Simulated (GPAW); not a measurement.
**Screening of a field by tetragonal PbO monolayer**

Wanted: the out-of-plane polarisability of tetragonal PbO monolayer.

Method: GPAW, PAW setups; layer in a repeated cell with vacuum, relaxation of atoms and in-plane cell, in the first sound run; inputs show where later runs differ, in GPAW 26.7.0.

## 1. The structure

The cell holds 4 atoms: 2 Pb and 2 O. Its edges and angles: a = 4.050 Å, b = 4.050 Å, c = 15.414 Å, α = 90.0°, β = 90.0°, γ = 90.0°. Vacuum lies along c.

## 2. Relaxing the atoms

The atoms are relaxed first, since the surface dipole, and with it the work function, follows the positions of the outer layers.

The input, run.py:

```python
import json
import numpy as np
from ase import Atoms
from ase.filters import FrechetCellFilter
from ase.optimize import BFGS
from gpaw import GPAW, PW

slab = Atoms(
    ['Pb', 'O', 'O', 'Pb'],
    positions=[
        [2.02500, 0.00000, 7.00000],
        [0.00000, 0.00000, 7.70711],
        [2.02500, 2.02500, 7.70711],
        [0.00000, 2.02500, 8.41421]],
    cell=[[4.05, 0.0, 0.0], [0.0, 4.05, 0.0], [0.0, 0.0, 15.4142]],
    pbc=[True, True, True])

slab.calc = GPAW(mode=PW(600), xc='PBE', kpts={'size': (7, 7, 1), 'gamma': True},
                 occupations={'name': 'fermi-dirac', 'width': 0.05}, nbands='200%',
                 convergence={'density': 1e-05}, maxiter=200,
                 symmetry={'tolerance': 1e-3}, txt='slab.txt')
result = {}
# The in-plane cell is free; stress needs a cell that repeats along all three vectors
path = []
opt = BFGS(FrechetCellFilter(slab, mask=[1, 1, 0, 0, 0, 1]), maxstep=0.2)
opt.attach(lambda: path.append((slab.get_potential_energy(), slab.positions.tolist(), slab.get_forces().tolist())))
result['relaxed'] = bool(opt.run(fmax=0.02, steps=45))
result['path'] = path
result['cell'] = slab.cell.tolist()
print('in-plane lattice', slab.cell.cellpar().round(4)[[0, 1, 5]])
energy = slab.get_potential_energy()
fermi = slab.calc.get_fermi_level()
v = slab.calc.get_electrostatic_potential().mean((0, 1)) - fermi
n = slab.calc.get_pseudo_density().mean((0, 1))
L = slab.cell[2, 2]
z = np.arange(len(v)) * L / len(v)
low, high = slab.positions[:, 2].min(), slab.positions[:, 2].max()
below, above = np.interp([low - 4.8, high + 4.8], z, v)
slopes = [np.interp(x, z, np.gradient(v, z)) for x in (low - 4.8, high + 4.8)]
eps = np.array([[slab.calc.get_eigenvalues(k, s) for k in range(len(slab.calc.get_ibz_k_points()))]
                for s in range(slab.calc.get_number_of_spins())]) - fermi
top, bottom = eps[eps < 0].max(), eps[eps > 0].min()
dipole = slab.get_dipole_moment()[2]
print(f'energy {energy:.4f} eV, Fermi level {fermi:.4f} eV, dipole {dipole:.5f} e A')
print(f'potential 4.8 A off the faces, from the Fermi level: lower {below:.4f} eV, upper {above:.4f} eV')
print(f'slope of the potential there: lower {slopes[0]:.5f}, upper {slopes[1]:.5f} eV/A')
print(f'nearest levels on the mesh: {top:.4f} and {bottom:.4f} eV')
print('magnetic moment', round(slab.get_magnetic_moment(), 3))
result.update(energy=energy, fermi=fermi, dipole=dipole, below=below, above=above, slopes=slopes, edges=[top, bottom],
              z=z.tolist(), v=v.tolist(), n=n.tolist(), positions=slab.positions.tolist(),
              forces=slab.get_forces(apply_constraint=False).tolist(), moments=slab.get_magnetic_moments().tolist())
json.dump(result, open('result.json', 'w'))
```

On the command line:

```bash
$ OMP_NUM_THREADS=1 OPENBLAS_NUM_THREADS=1 python run.py
```

The program printed:

```text
Step          Energy          fmax
BFGS:    0      -18.872470        6.539149
BFGS:    1      -20.530609        4.549138
BFGS:    2      -21.960446        1.352707
BFGS:    3      -22.068422        0.615375
BFGS:    4      -22.098779        0.792463
BFGS:    5      -22.136272        0.936150
BFGS:    6      -22.179226        0.936102
BFGS:    7      -22.215460        0.788784
BFGS:    8      -22.236320        0.322741
BFGS:    9      -22.238623        0.021748
BFGS:   10      -22.239498        0.000768
in-plane lattice [ 3.9523  3.9523 90.    ]
energy -22.2395 eV, Fermi level -0.0984 eV, dipole 0.00022 e A
potential 4.8 A off the faces, from the Fermi level: lower 3.3542 eV, upper 3.3537 eV
slope of the potential there: lower -0.00026, upper 0.00055 eV/A
nearest levels on the mesh: -1.3609 and 1.3833 eV
magnetic moment 0.0
```

Wall time 8 min (1 thread of Intel Xeon Platinum 8375C at 2.90GHz (Ice Lake), shared host); peak memory 0.43 GiB.

Numbers from this step:

```yaml
dipole_along_the_normal: 2.23e-4 e·Å
levels_nearest_the_fermi_level_on_the_mesh: -1.361, 1.383 eV from the Fermi level
```

Table of electrostatic potential energy of an electron (without an applied field's), less the Fermi level, planar mean by z:

z (Å), electrostatic potential energy of an electron (without an applied field's), less the Fermi level, planar mean (eV) and a bar from the least value:
```
      0.0        3.4 ##############################
      0.5        3.4 ##############################
      1.0        3.4 ##############################
      1.5        3.4 ##############################
      2.0        3.4 ##############################
      2.5        3.4 ##############################
      3.0        3.3 ##############################
      3.5        3.3 ##############################
      4.0        3.3 ##############################
      4.5        3.1 ##############################
      5.0        2.5 #############################
      5.5        0.4 #########################
      6.0       -6.5 ############
      6.5      -13.6 
      7.0       -6.0 #############
      7.5       -7.9 ##########
      8.0       -6.1 #############
      8.5       -7.5 ###########
      9.0      -13.4 
      9.5       -4.8 ###############
     10.0        1.0 ##########################
     10.5        2.7 #############################
     11.0        3.2 ##############################
     11.5        3.3 ##############################
     12.0        3.3 ##############################
     12.5        3.3 ##############################
     13.0        3.4 ##############################
     13.5        3.4 ##############################
     14.0        3.4 ##############################
     14.5        3.4 ##############################
     15.0        3.4 ##############################
```

The pseudo valence density, planar mean oscillates, so the rows of the table below give means over windows of 0.5 Å about each position, cut where the curve ends. Its maxima inside the range that stand out by 2 % of the span (Å: e/Å³): 6.51: 0.823, 7.71: 0.976, 8.91: 0.823. Its minima: 7.02: 0.475, 8.39: 0.475.

Table of pseudo valence density, planar mean by z; means over each step:

```tsv
z (Å)	pseudo valence density, planar mean (e/Å³)
2.5	5.9e-5
3.0	2.0e-4
3.5	7.2e-4
4.0	0.00254
4.5	0.00905
5.0	0.0324
5.5	0.119
6.0	0.392
6.5	0.733
7.0	0.546
7.5	0.806
8.0	0.745
8.5	0.560
9.0	0.729
9.5	0.317
10.0	0.0942
10.5	0.0258
11.0	0.00727
11.5	0.00206
12.0	5.9e-4
12.5	1.7e-4
13.0	4.9e-5
```

The relaxation lowered the energy of the cell by 3.37 eV (energies extrapolated to zero smearing; the optimiser's log prints free energies). The largest force left on a free atom is 4.0e-4 eV/Å.

## 3. Plane waves, PBE

With the geometry fixed, the planar mean of the potential gives the vacuum level on each side.

This step: GPAW, PAW setups; slab in vacuum (GPAW 26.7.0).

The cell differs from the one that the last finished run ended in (c 15.414 → 16.454 Å).

Changes to run.py since step 2:

```diff
@@ -3,4 +3,2 @@
 from ase import Atoms
-from ase.filters import FrechetCellFilter
-from ase.optimize import BFGS
 from gpaw import GPAW, PW
@@ -10,22 +8,15 @@
     positions=[
-        [2.02500, 0.00000, 7.00000],
-        [0.00000, 0.00000, 7.70711],
-        [2.02500, 2.02500, 7.70711],
-        [0.00000, 2.02500, 8.41421]],
-    cell=[[4.05, 0.0, 0.0], [0.0, 4.05, 0.0], [0.0, 0.0, 15.4142]],
-    pbc=[True, True, True])
+        [1.97614, 0.00000, 7.00000],
+        [-0.00000, 0.00000, 8.22692],
+        [1.97614, 1.97614, 8.22692],
+        [0.00000, 1.97614, 9.45383]],
+    cell=[[3.95229, 0.0, 0.0], [0.0, 3.95229, 0.0], [0.0, 0.0, 16.4538]],
+    pbc=[True, True, False])
 
-slab.calc = GPAW(mode=PW(600), xc='PBE', kpts={'size': (7, 7, 1), 'gamma': True},
+slab.calc = GPAW(mode=PW(500), xc='PBE', kpts={'size': (7, 7, 1), 'gamma': True},
                  occupations={'name': 'fermi-dirac', 'width': 0.05}, nbands='200%',
                  convergence={'density': 1e-05}, maxiter=200,
+                 poissonsolver={'dipolelayer': 'xy'},
                  symmetry={'tolerance': 1e-3}, txt='slab.txt')
 result = {}
-# The in-plane cell is free; stress needs a cell that repeats along all three vectors
-path = []
-opt = BFGS(FrechetCellFilter(slab, mask=[1, 1, 0, 0, 0, 1]), maxstep=0.2)
-opt.attach(lambda: path.append((slab.get_potential_energy(), slab.positions.tolist(), slab.get_forces().tolist())))
-result['relaxed'] = bool(opt.run(fmax=0.02, steps=45))
-result['path'] = path
-result['cell'] = slab.cell.tolist()
-print('in-plane lattice', slab.cell.cellpar().round(4)[[0, 1, 5]])
 energy = slab.get_potential_energy()
```

The program printed:

```text
energy -21.5528 eV, Fermi level -0.4613 eV, dipole 0.00051 e A
potential 4.8 A off the faces, from the Fermi level: lower 3.5161 eV, upper 3.5105 eV
slope of the potential there: lower -0.00133, upper 0.00134 eV/A
nearest levels on the mesh: -1.1993 and 1.5361 eV
magnetic moment 0.0
```

Wall time 40 s (1 thread); peak memory 0.25 GiB.

Numbers from this step:

```
dipole along the normal                    : 5.05e-4 e·Å
levels nearest the Fermi level on the mesh : -1.199, 1.536 eV from the Fermi level
upper work function                        : 3.511 eV
lower work function                        : 3.516 eV
upper ionisation energy                    : 4.710 eV
```

Electrostatic potential energy of an electron (without an applied field's), less the Fermi level, planar mean against z:

z (Å), electrostatic potential energy of an electron (without an applied field's), less the Fermi level, planar mean (eV) and a bar from the least value:
```
      0.0        3.5 ##############################
      0.5        3.5 ##############################
      1.0        3.5 ##############################
      1.5        3.5 ##############################
      2.0        3.5 ##############################
      2.5        3.5 ##############################
      3.0        3.5 ##############################
      3.5        3.5 ##############################
      4.0        3.5 ##############################
      4.5        3.5 ##############################
      5.0        3.3 ##############################
      5.5        2.7 #############################
      6.0        0.7 #########################
      6.5       -6.0 #############
      7.0      -13.4 
      7.5       -6.1 #############
      8.0       -7.3 ###########
      8.5       -6.3 #############
      9.0       -7.0 ###########
      9.5      -13.4 
     10.0       -5.1 ###############
     10.5        1.0 ##########################
     11.0        2.8 #############################
     11.5        3.3 ##############################
     12.0        3.5 ##############################
     12.5        3.5 ##############################
     13.0        3.5 ##############################
     13.5        3.5 ##############################
     14.0        3.5 ##############################
     14.5        3.5 ##############################
     15.0        3.5 ##############################
     15.5        3.5 ##############################
     16.0        3.5 ##############################
```

The pseudo valence density, planar mean oscillates, so the rows of the table below give means over windows of 1 Å about each position, cut where the curve ends. Its maxima inside the range that stand out by 2 % of the span (Å: e/Å³): 6.9: 0.808, 8.2: 0.973, 9.5: 0.808. Its minima: 7.5: 0.483, 9.0: 0.483.

Pseudo valence density, planar mean against z; means over each step:

z (Å), pseudo valence density, planar mean (e/Å³) and a bar:
```
        3      0.000 
        4      0.001 
        5      0.010 
        6      0.135 #####
        7      0.630 #########################
        8      0.742 ##############################
        9      0.635 ##########################
       10      0.372 ###############
       11      0.034 #
       12      0.003 
       13      0.000 
       14      0.000
```

The layer is gapped, so the Fermi level lies somewhere inside the gap, set by smearing and numerics, and these work functions are no property of the material; the band edges below the vacuum level are. The potential is flat to 0.001 eV/Å where it is read, so the vacuum is wide enough.

## 4. In a field

A uniform field along the normal polarises the slab; the atoms stay fixed, so this is the electronic response alone.

Changes to run.py since step 3:

```diff
@@ -4,2 +4,3 @@
 from gpaw import GPAW, PW
+from gpaw.external import ConstantElectricField
 
@@ -19,2 +20,3 @@
                  poissonsolver={'dipolelayer': 'xy'},
+                 external=ConstantElectricField(-0.2, [0, 0, 1]),
                  symmetry={'tolerance': 1e-3}, txt='slab.txt')
```

The program printed:

```text
energy -21.5613 eV, Fermi level -0.2429 eV, dipole -0.08550 e A
potential 4.8 A off the faces, from the Fermi level: lower 2.8022 eV, upper 3.7924 eV
slope of the potential there: lower -0.00149, upper 0.00133 eV/A
nearest levels on the mesh: -1.4232 and 1.2053 eV
magnetic moment 0.0
```

It took 88 s on 1 thread; peak memory 0.34 GiB.

This step gave:

```yaml
dipole_along_the_normal: -0.08550 e·Å
levels_nearest_the_fermi_level_on_the_mesh: -1.423, 1.205 eV from the Fermi level
potential_below_the_slab_the_applied_field_s_own_ramp_left_out: 2.802 eV from the Fermi level
potential_above_the_slab_the_applied_field_s_own_ramp_left_out: 3.792 eV from the Fermi level
```

Electrostatic potential energy of an electron (without an applied field's), less the Fermi level, planar mean against z:

```tsv
z (Å)	electrostatic potential energy of an electron (without an applied field's), less the Fermi level, planar mean (eV)
0	3.30
1	2.80
2	2.80
3	2.80
4	2.79
5	2.60
6	0.110
7	-13.8
8	-7.56
9	-7.03
10	-5.00
11	3.03
12	3.72
13	3.79
14	3.79
15	3.79
16	3.79
```

Force by atom:

```tsv
atom	x (eV/Å)	y (eV/Å)	z (eV/Å)	size
Pb1	0.0000	0.0000	-0.0824	0.0824
O2	0.0000	0.0000	0.0729	0.0729
O3	0.0000	0.0000	0.0729	0.0729
Pb4	0.0000	0.0000	-0.0626	0.0626
```

The dipole is now -0.0855 e Å, against 5.1e-4 in the run without a field.

## 5. Field on

Changes to run.py since step 4:

```diff
@@ -20,3 +20,3 @@
                  poissonsolver={'dipolelayer': 'xy'},
-                 external=ConstantElectricField(-0.2, [0, 0, 1]),
+                 external=ConstantElectricField(-0.1, [0, 0, 1]),
                  symmetry={'tolerance': 1e-3}, txt='slab.txt')
```

The program printed:

```text
energy -21.5549 eV, Fermi level -0.1723 eV, dipole -0.04273 e A
potential 4.8 A off the faces, from the Fermi level: lower 2.9775 eV, upper 3.4724 eV
slope of the potential there: lower -0.00140, upper 0.00130 eV/A
nearest levels on the mesh: -1.4896 and 1.2089 eV
magnetic moment 0.0
```

It took 88 s on 1 thread; peak memory 0.34 GiB.

Numbers from this step:

* dipole along the normal: -0.04273 e·Å
* levels nearest the Fermi level on the mesh: -1.490, 1.209 eV from the Fermi level
* potential below the slab, the applied field's own ramp left out: 2.978 eV from the Fermi level
* potential above the slab, the applied field's own ramp left out: 3.472 eV from the Fermi level

Electrostatic potential energy of an electron (without an applied field's), less the Fermi level, planar mean against z:

z (Å), electrostatic potential energy of an electron (without an applied field's), less the Fermi level, planar mean (eV) and a bar from the least value:
```
      0.0        3.2 ##############################
      0.5        3.0 #############################
      1.0        3.0 #############################
      1.5        3.0 #############################
      2.0        3.0 #############################
      2.5        3.0 #############################
      3.0        3.0 #############################
      3.5        3.0 #############################
      4.0        3.0 #############################
      4.5        2.9 #############################
      5.0        2.8 #############################
      5.5        2.2 ############################
      6.0        0.2 ########################
      6.5       -6.4 #############
      7.0      -13.8 
      7.5       -6.5 #############
      8.0       -7.6 ###########
      8.5       -6.5 #############
      9.0       -7.2 ###########
      9.5      -13.5 
     10.0       -5.2 ###############
     10.5        0.9 ##########################
     11.0        2.7 #############################
     11.5        3.3 ##############################
     12.0        3.4 ##############################
     12.5        3.5 ##############################
     13.0        3.5 ##############################
     13.5        3.5 ##############################
     14.0        3.5 ##############################
     14.5        3.5 ##############################
     15.0        3.5 ##############################
     15.5        3.5 ##############################
     16.0        3.5 ##############################
```

The dipole is now -0.0427 e Å, against 5.1e-4 in the run without a field.

## 6. In a field

Changes to run.py since step 5:

```diff
@@ -20,3 +20,3 @@
                  poissonsolver={'dipolelayer': 'xy'},
-                 external=ConstantElectricField(-0.1, [0, 0, 1]),
+                 external=ConstantElectricField(-0.05, [0, 0, 1]),
                  symmetry={'tolerance': 1e-3}, txt='slab.txt')
```

The program printed:

```text
energy -21.5533 eV, Fermi level -0.1382 eV, dipole -0.02136 e A
potential 4.8 A off the faces, from the Fermi level: lower 3.0667 eV, upper 3.3140 eV
slope of the potential there: lower -0.00136, upper 0.00131 eV/A
nearest levels on the mesh: -1.5228 and 1.2016 eV
magnetic moment 0.0
```

Run time: 89 s. Hardware: 1 thread; peak memory 0.35 GiB.

The electrostatic potential energy of an electron (without an applied field's), less the Fermi level, planar mean by z:

```tsv
z (Å)	electrostatic potential energy of an electron (without an applied field's), less the Fermi level, planar mean (eV)
0.0	3.19
0.5	3.07
1.0	3.07
1.5	3.07
2.0	3.07
2.5	3.07
3.0	3.07
3.5	3.06
4.0	3.05
4.5	3.00
5.0	2.85
5.5	2.29
6.0	0.293
6.5	-6.38
7.0	-13.7
7.5	-6.49
8.0	-7.63
8.5	-6.56
9.0	-7.24
9.5	-13.6
10.0	-5.33
10.5	0.803
11.0	2.60
11.5	3.11
12.0	3.25
12.5	3.30
13.0	3.31
13.5	3.31
14.0	3.31
14.5	3.31
15.0	3.31
15.5	3.31
16.0	3.31
```

## 7. In a field

Changes to run.py since step 6:

```diff
@@ -20,3 +20,3 @@
                  poissonsolver={'dipolelayer': 'xy'},
-                 external=ConstantElectricField(-0.05, [0, 0, 1]),
+                 external=ConstantElectricField(0.05, [0, 0, 1]),
                  symmetry={'tolerance': 1e-3}, txt='slab.txt')
```

The program printed:

```text
energy -21.5533 eV, Fermi level -0.1379 eV, dipole 0.02135 e A
potential 4.8 A off the faces, from the Fermi level: lower 3.3137 eV, upper 3.0664 eV
slope of the potential there: lower -0.00131, upper 0.00136 eV/A
nearest levels on the mesh: -1.5231 and 1.2013 eV
magnetic moment 0.0
```

It took 88 s on 1 thread; peak memory 0.34 GiB.

The electrostatic potential energy of an electron (without an applied field's), less the Fermi level, planar mean by z:

```tsv
z (Å)	electrostatic potential energy of an electron (without an applied field's), less the Fermi level, planar mean (eV)
0.0	3.19
0.5	3.31
1.0	3.31
1.5	3.31
2.0	3.31
2.5	3.31
3.0	3.31
3.5	3.31
4.0	3.29
4.5	3.25
5.0	3.08
5.5	2.51
6.0	0.484
6.5	-6.22
7.0	-13.6
7.5	-6.42
8.0	-7.61
8.5	-6.59
9.0	-7.31
9.5	-13.7
10.0	-5.49
10.5	0.609
11.0	2.38
11.5	2.87
12.0	3.01
12.5	3.05
13.0	3.06
13.5	3.07
14.0	3.07
14.5	3.07
15.0	3.07
15.5	3.07
16.0	3.07
```

## 8. In a field

Changes to run.py since step 7:

```diff
@@ -20,3 +20,3 @@
                  poissonsolver={'dipolelayer': 'xy'},
-                 external=ConstantElectricField(0.05, [0, 0, 1]),
+                 external=ConstantElectricField(0.1, [0, 0, 1]),
                  symmetry={'tolerance': 1e-3}, txt='slab.txt')
```

The program printed:

```text
energy -21.5549 eV, Fermi level -0.1720 eV, dipole 0.04272 e A
potential 4.8 A off the faces, from the Fermi level: lower 3.4720 eV, upper 2.9773 eV
slope of the potential there: lower -0.00130, upper 0.00140 eV/A
nearest levels on the mesh: -1.4900 and 1.2085 eV
magnetic moment 0.0
```

Run time: 87 s. Hardware: 1 thread; peak memory 0.34 GiB.

The dipole is now 0.0427 e Å, against 5.1e-4 in the run without a field.

[end of part 1 of 2]

[Logs are printed without paths, hosts, clocks, repeated set-up lines and the standing remarks that a program may print on its own settings, such as how far it seeks lower states.]

[Hosts, paths, dates, database ids (printed as entryN), source tags and the programs' standing remarks are cut or masked in the printed files.]
